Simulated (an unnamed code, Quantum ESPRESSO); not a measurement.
# AlPd in the L11 ordering: electron–phonon coupling with Quantum ESPRESSO, part 3 of 6

Each step names its level of theory.

So far, highest frequency, solved or plainly interpolated (cm⁻¹): step 4 (second program, linear response: Methfessel–Paxton smearing …) 340. The relaxed cell has a = 2.920, c = 12.199 Å (conventional setting).

The structure was built from a prototype and need not be the compound's stable phase.

### 5. Ground state with pw.x

Level of this step: DFT PBE, scalar-relativistic, plane waves, GBRV ultrasoft pseudopotentials (Quantum ESPRESSO).

ph.x needs a tightly converged ground state on the same k mesh; the cell is that of the step before.

Contents of pw.in:

```
&control
   calculation = 'scf'
   prefix = 'x'
   outdir = './tmp'
   pseudo_dir = './pseudo'
   tprnfor = .true.
   tstress = .true.
/
&system
   ibrav = 0
   nat = 2
   ntyp = 2
   ecutwfc = 25.0
   ecutrho = 200.0
   occupations = 'smearing'
   smearing = 'mp'
   degauss = 0.01469973
   nbnd = 19
/
&electrons
   conv_thr = 1.0d-11
   mixing_beta = 0.5
/
ATOMIC_SPECIES
 Al     26.9815  Al.upf
 Pd    106.4200  Pd.upf
CELL_PARAMETERS angstrom
     3.724080794    1.659526414    1.659526414
     1.659526414    3.724080794    1.659526414
     1.659526414    1.659526414    3.724080794
ATOMIC_POSITIONS crystal
 Al     0.000000000   0.000000000   0.000000000
 Pd     0.500000000   0.500000000   0.500000000
K_POINTS automatic
 8 8 8 0 0 0
```

Started as:

```sh
$ OMP_NUM_THREADS=1 mpirun -n 4 pw.x -nk 4 -in pw.in > pw.x.log
```

The program printed:

```text
[banner, memory and clock lines left out]
Program PWSCF v.7.5

     Message from routine setup:
     using ibrav=0 with symmetry is DISCOURAGED, use correct ibrav instead

     G-vector sticks info

     bravais-lattice index     =            0
     lattice parameter (alat)  =       8.3184  a.u.
     unit-cell volume          =     202.5887 (a.u.)^3
     number of atoms/cell      =            2
     number of atomic types    =            2
     number of electrons       =        19.00
     number of Kohn-Sham states=           19
     kinetic-energy cutoff     =      25.0000  Ry
     charge density cutoff     =     200.0000  Ry
     scf convergence threshold =      1.0E-11
     mixing beta               =       0.5000
     number of iterations used =            8  plain     mixing
     Exchange-correlation=  SLA  PW   PBX  PBC
                           (   1   4   3   4   0   0   0)

     celldm(1)=   8.318409  celldm(2)=   0.000000  celldm(3)=   0.000000
     celldm(4)=   0.000000  celldm(5)=   0.000000  celldm(6)=   0.000000

     crystal axes: (cart. coord. in units of alat)
               a(1) = (   0.846014   0.377001   0.377001 )
               a(2) = (   0.377001   0.846014   0.377001 )
               a(3) = (   0.377001   0.377001   0.846014 )

     reciprocal axes: (cart. coord. in units 2 pi/alat)
               b(1) = (  1.629756 -0.502381 -0.502381 )
               b(2) = ( -0.502381  1.629756 -0.502381 )
               b(3) = ( -0.502381 -0.502381  1.629756 )

     PseudoPot. # 1 for Al read from file:
     ./pseudo/Al.upf
     Pseudo is Ultrasoft + core correction, Zval =  3.0
     Using radial grid of  893 points,  3 beta functions with:
                l(1) =   0
                l(2) =   1
                l(3) =   2
     Q(r) pseudized with  8 coefficients,  rinner =    0.900   0.900   0.900
                                                       0.900   0.900

     PseudoPot. # 2 for Pd read from file:
     ./pseudo/Pd.upf
     Pseudo is Ultrasoft + core correction, Zval = 16.0
     Using radial grid of  887 points,  6 beta functions with:
                l(1) =   0
                l(2) =   0
                l(3) =   1
                l(4) =   1
                l(5) =   2
                l(6) =   2
     Q(r) pseudized with  8 coefficients,  rinner =    1.130   1.130   1.130
                                                       1.130   1.130

     atomic species   valence    mass     pseudopotential
     Al                3.00    26.98150     Al( 1.00)
     Pd               16.00   106.42000     Pd( 1.00)

     12 Sym. Ops., with inversion, found

   Cartesian axes

     site n.     atom                  positions (alat units)
         1        Al     tau(   1) = (   0.0000000   0.0000000   0.0000000  )
         2        Pd     tau(   2) = (   0.8000084   0.8000084   0.8000084  )

     number of k points=    65  Methfessel-Paxton smearing, width (Ry)=  0.0147
                       cart. coord. in units 2pi/alat
        k(    1) = (   0.0000000   0.0000000   0.0000000), wk =   0.0039062
        k(    2) = (  -0.0627976  -0.0627976   0.2037195), wk =   0.0234375
        k(    3) = (  -0.1255953  -0.1255953   0.4074389), wk =   0.0234375
        k(    4) = (  -0.1883929  -0.1883929   0.6111584), wk =   0.0234375
        k(    5) = (   0.2511906   0.2511906  -0.8148779), wk =   0.0117188
        k(    6) = (  -0.1255953   0.1409218   0.1409218), wk =   0.0234375
        k(    7) = (  -0.1883929   0.0781242   0.3446413), wk =   0.0468750
        k(    8) = (  -0.2511906   0.0153265   0.5483608), wk =   0.0468750
        k(    9) = (   0.1883929   0.4549100  -0.8776755), wk =   0.0468750
        k(   10) = (   0.1255953   0.3921124  -0.6739560), wk =   0.0468750
        k(   11) = (   0.0627976   0.3293147  -0.4702366), wk =   0.0468750
        k(   12) = (   0.0000000   0.2665171  -0.2665171), wk =   0.0234375
        k(   13) = (  -0.2511906   0.2818436   0.2818436), wk =   0.0234375
        k(   14) = (  -0.3139882   0.2190460   0.4855631), wk =   0.0468750
        k(   15) = (   0.1255953   0.6586295  -0.9404731), wk =   0.0468750
        k(   16) = (   0.0627976   0.5958319  -0.7367537), wk =   0.0468750
[...]
k(   58) = (   0.7842248  -0.8148779  -0.2818436), wk =   0.0234375
        k(   59) = (   0.7842248  -0.5483608  -0.5483608), wk =   0.0234375
        k(   60) = (   0.2343725   0.2343725   0.2343725), wk =   0.0078125
        k(   61) = (   0.6739560   0.6739560  -1.1916637), wk =   0.0234375
        k(   62) = (   0.6111584   0.6111584  -0.9879442), wk =   0.0234375
        k(   63) = (   1.1135395  -0.7520802  -0.7520802), wk =   0.0234375
        k(   64) = (   1.0507419  -0.8148779  -0.5483608), wk =   0.0234375
        k(   65) = (  -0.3124967  -0.3124967  -0.3124967), wk =   0.0039062

     Dense  grid:     9737 G-vectors     FFT dimensions: (  40,  40,  40)

     Smooth grid:     3415 G-vectors     FFT dimensions: (  27,  27,  27)

     Initial potential from superposition of free atoms

     starting charge      18.4975, renormalised to      19.0000

     negative rho (up, down):  8.054E-02 0.000E+00
     Starting wfcs are   16 randomized atomic wfcs +    3 random wfcs

     Self-consistent Calculation

     iteration #  1     ecut=    25.00 Ry     beta= 0.50
     Davidson diagonalization with overlap
     ethr =  1.00E-02,  avg # of iterations =  5.5

     negative rho (up, down):  8.142E-02 0.000E+00

     total energy              =    -202.94433297 Ry
     estimated scf accuracy    <       4.58044675 Ry

     iteration #  2     ecut=    25.00 Ry     beta= 0.50
     Davidson diagonalization with overlap
     ethr =  1.00E-02,  avg # of iterations =  2.1

     negative rho (up, down):  8.501E-02 0.000E+00

     total energy              =    -204.92838121 Ry
     estimated scf accuracy    <       4.58427765 Ry

     iteration #  3     ecut=    25.00 Ry     beta= 0.50
     Davidson diagonalization with overlap
     ethr =  1.00E-02,  avg # of iterations =  1.4

     negative rho (up, down):  8.633E-02 0.000E+00

     total energy              =    -205.24874997 Ry
     estimated scf accuracy    <       0.34896995 Ry

     iteration #  4     ecut=    25.00 Ry     beta= 0.50
     Davidson diagonalization with overlap
     ethr =  1.84E-03,  avg # of iterations =  1.3

     negative rho (up, down):  8.740E-02 0.000E+00

     total energy              =    -205.30046319 Ry
     estimated scf accuracy    <       0.00222668 Ry

     iteration #  5     ecut=    25.00 Ry     beta= 0.50
[...]
12.3918  15.1862  16.4292  20.5369  21.7124  22.8467  23.3323  25.4764
    28.7649  31.0285  35.3234

          k = 0.2512 0.2512-0.8149 (   420 PWs)   bands (ev):

   -37.1705 -36.9977 -36.9010   8.0191   8.6593   9.9261  10.1742  10.9125
    12.7629  14.4575  16.9097  20.1552  21.2382  22.7711  24.0324  24.6420
    26.2625  31.1217  36.6586

          k =-0.1256 0.1409 0.1409 (   431 PWs)   bands (ev):

   -37.2036 -36.8828 -36.8749   4.2393   9.0423  10.3836  10.7281  10.8861
    11.4353  13.3867  18.1719  22.8236  23.9173  25.6490  27.4267  28.8391
    31.0514  31.2648  31.5248

          k =-0.1884 0.0781 0.3446 (   429 PWs)   bands (ev):

   -37.2076 -36.9071 -36.8784   5.0349   9.4178   9.9090  10.3186  11.1873
    11.4752  14.0015  19.1243  20.6083  21.3449  25.4899  27.3879  27.4454
    28.6665  32.8733  34.2560

          k =-0.2512 0.0153 0.5484 (   429 PWs)   bands (ev):

   -37.2031 -36.9733 -36.8995   6.4342   9.1869   9.9609  10.2378  10.8422
    12.2456  14.8832  16.9389  20.1723  21.2274  23.6141  24.3260  26.8823
    29.9689  31.4817  33.5903

          k = 0.1884 0.4549-0.8777 (   426 PWs)   bands (ev):

[...]
26.8919  33.2343  34.5596

          k = 0.1256 0.3921-0.6740 (   425 PWs)   bands (ev):

[...]
28.4808  33.1498  35.0021

          k = 0.0628 0.3293-0.4702 (   433 PWs)   bands (ev):

[...]
31.0263  32.5686  33.4935

          k = 0.0000 0.2665-0.2665 (   433 PWs)   bands (ev):

[...]
28.8380  32.7358  34.6181

          k =-0.2512 0.2818 0.2818 (   432 PWs)   bands (ev):

[...]
31.1011  32.1741  32.8587

          k =-0.3140 0.2190 0.4856 (   428 PWs)   bands (ev):

[...]
30.6592  32.1171  34.1253

          k = 0.1256 0.6586-0.9405 (   426 PWs)   bands (ev):

[...]
30.3226  30.6112  34.2573

          k = 0.0628 0.5958-0.7368 (   424 PWs)   bands (ev):

[...]
30.0480  32.2939  34.1758

          k = 0.0000 0.5330-0.5330 (   430 PWs)   bands (ev):

[...]
k =-0.3768 0.4228 0.4228 (   425 PWs)   bands (ev):

[...]
k = 0.0628 0.8623-1.0033 (   424 PWs)   bands (ev):

[...]
k = 0.0000 0.7996-0.7996 (   426 PWs)   bands (ev):

[...]
k = 0.5024-0.5637-0.5637 (   422 PWs)   bands (ev):

[...]
k = 0.0781 0.0781 0.0781 (   432 PWs)   bands (ev):

[...]
k = 0.0153 0.0153 0.2818 (   437 PWs)   bands (ev):

[...]
k =-0.0475-0.0475 0.4856 (   431 PWs)   bands (ev):

[...]
k = 0.3921 0.3921-0.9405 (   422 PWs)   bands (ev):

[...]
k = 0.3293 0.3293-0.7368 (   431 PWs)   bands (ev):

[...]
k = 0.2665 0.2665-0.5330 (   432 PWs)   bands (ev):

[...]
k = 0.2037 0.2037-0.3293 (   432 PWs)   bands (ev):

[...]
k =-0.0475 0.2190 0.2190 (   435 PWs)   bands (ev):

[...]
k =-0.1103 0.1562 0.4228 (   429 PWs)   bands (ev):

[...]
k = 0.3293 0.5958-1.0033 (   425 PWs)   bands (ev):

[...]
k = 0.2665 0.5330-0.7996 (   423 PWs)   bands (ev):

[...]
k =-0.1731 0.3600 0.3600 (   422 PWs)   bands (ev):

[...]
k = 0.7061-0.6265-0.6265 (   427 PWs)   bands (ev):

[...]
k = 0.6433-0.6893-0.4228 (   421 PWs)   bands (ev):

[...]
k = 0.5805-0.7521-0.2190 (   422 PWs)   bands (ev):

[...]
k = 0.5177-0.8149-0.0153 (   426 PWs)   bands (ev):

[...]
k = 0.5805-0.4856-0.4856 (   420 PWs)   bands (ev):

[...]
k = 0.5177-0.5484-0.2818 (   423 PWs)   bands (ev):

[...]
k = 0.4549-0.3446-0.3446 (   424 PWs)   bands (ev):

[...]
k = 0.1562 0.1562 0.1562 (   438 PWs)   bands (ev):

[...]
k = 0.0935 0.0935 0.3600 (   441 PWs)   bands (ev):

[...]
k = 0.5330 0.5330-1.0661 (   428 PWs)   bands (ev):

[...]
k = 0.4702 0.4702-0.8623 (   421 PWs)   bands (ev):

[...]
k = 0.4074 0.4074-0.6586 (   424 PWs)   bands (ev):

[...]
k = 0.0307 0.2972 0.2972 (   433 PWs)   bands (ev):

[...]
k = 0.4702 0.7368-1.1289 (   424 PWs)   bands (ev):

[...]
k = 0.4074 0.6740-0.9251 (   426 PWs)   bands (ev):

[...]
k = 0.3446 0.6112-0.7214 (   424 PWs)   bands (ev):

[...]
k = 0.9098-0.6893-0.6893 (   426 PWs)   bands (ev):

[...]
k = 0.8470-0.7521-0.4856 (   425 PWs)   bands (ev):

[...]
k = 0.7842-0.8149-0.2818 (   424 PWs)   bands (ev):

[...]
29.1285  30.6277  31.7976

          k = 0.7842-0.5484-0.5484 (   419 PWs)   bands (ev):

[...]
29.4075  30.6628  31.3915

          k = 0.2344 0.2344 0.2344 (   438 PWs)   bands (ev):

[...]
29.8106  30.7003  30.7003

          k = 0.6740 0.6740-1.1917 (   442 PWs)   bands (ev):

[...]
28.8696  29.8351  30.2067

          k = 0.6112 0.6112-0.9879 (   426 PWs)   bands (ev):

   -37.1800 -36.9240 -36.8877   6.4343   8.6162  10.2990  10.3275  11.2074
    11.4541  11.6449  18.3977  22.3972  23.3048  25.5819  27.1539  28.2047
    29.0846  30.3724  31.9483

          k = 1.1135-0.7521-0.7521 (   441 PWs)   bands (ev):

   -37.2101 -36.9147 -36.8900   5.7116   7.6846  10.1525  10.4203  10.8265
    11.4205  11.4507  22.1105  23.5670  23.7286  26.3647  27.7441  28.7686
    28.8023  30.2094  30.4704

          k = 1.0507-0.8149-0.5484 (   428 PWs)   bands (ev):

   -37.1993 -36.8917 -36.8913   6.2416   8.4087  10.1487  10.2779  11.1835
    11.4260  11.5234  20.1936  20.7385  24.9223  26.0097  27.7226  28.5529
    28.9042  29.0510  31.7199

          k =-0.3125-0.3125-0.3125 (   450 PWs)   bands (ev):

   -37.2206 -36.9090 -36.9090   5.5227   7.1798  10.0521  10.5584  10.5584
    11.4941  11.4941  22.8788  25.5886  25.5886  26.4818  26.4818  27.7504
    28.9467  30.3861  30.3861

     the Fermi energy is    14.0251 ev

!    total energy              =    -205.30060283 Ry
     estimated scf accuracy    <          2.7E-13 Ry
     smearing contrib. (-TS)   =      -0.00039997 Ry
     internal energy E=F+TS    =    -205.30020286 Ry

     The total energy is F=E-TS. E is the sum of the following terms:
     one-electron contribution =     -90.88448485 Ry
     hartree contribution      =      58.04388764 Ry
     xc contribution           =     -35.66372342 Ry
     ewald contribution        =    -136.79588223 Ry

     convergence has been achieved in  12 iterations

     negative rho (up, down):  8.800E-02 0.000E+00

     Forces acting on atoms (cartesian axes, Ry/au):

     atom    1 type  1   force =     0.00000000    0.00000000    0.00000000
     atom    2 type  2   force =    -0.00000000    0.00000000   -0.00000000

     Total force =     0.000000     Total SCF correction =     0.000000

     Computing stress (Cartesian axis) and pressure

     negative rho (up, down):  8.800E-02 0.000E+00
          total   stress  (Ry/bohr**3)                   (kbar)     P=     -945.18
  -0.00642521   0.00008369   0.00008369         -945.18       12.31       12.31
   0.00008369  -0.00642521   0.00008369           12.31     -945.18       12.31
   0.00008369   0.00008369  -0.00642521           12.31       12.31     -945.18

     XML data file, charge density, pseudopotentials, collected wavefunctions
```

Numbers from this step:

```
pressure : -94.52 GPa
```

With these potentials, mesh and smearing the cell is at -95 GPa; at this low cutoff most of that is Pulay stress.

(Part 3 of 6 ends here.)

[Logs are printed without paths, hosts, clocks, repeated set-up lines and the standing remarks that a program may print on its own settings, such as how far it seeks lower states.]

[Hosts, paths, dates, database ids (printed as entryN), source tags and the programs' standing remarks are cut or masked in the printed files.]
